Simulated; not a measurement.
```
! title: SrBe2In2 (built on the sites of a database entry of SrMg2Bi2): the cell at rest
! method: DFT r2SCAN, scalar-relativistic, plane waves, PAW
! program: unnamed code
! settings of one run: cutoff 500 eV, 9×9×6 k-mesh, Methfessel-Paxton occupations, smearing width 0.2 eV
! cost: 4 runs, 41 s in all on 8 threads of Arm Neoverse V2, shared host (the runs of this entry)
! notes: The structure was built from a prototype and need not be the compound’s stable phase. The starting cell was built on a prototype and not taken from a measurement, so the phase need not exist.
! space group after relaxation (within 0.01 Å): P-3m1
! lattice constant a: 4.350 Å
! lattice constant b: 4.350 Å
! lattice constant c: 7.261 Å
! volume per atom: 23.8 Å³
CELL_PARAMETERS angstrom
4.34976 0.00000 0.00000
-2.17488 3.76700 0.00000
0.00000 0.00000 7.26119
ATOMIC_POSITIONS crystal
Sr 0.00000 0.00000 0.00000
Be 0.66667 0.33333 0.30356
Be 0.33333 0.66667 0.69644
In 0.66667 0.33333 0.65204
In 0.33333 0.66667 0.34796
```

[Logs are printed without paths, hosts, clocks, repeated set-up lines and the standing remarks that a program may print on its own settings, such as how far it seeks lower states.]

[Hosts, paths, dates, database ids (printed as entryN), source tags and the programs' standing remarks are cut or masked in the printed files.]
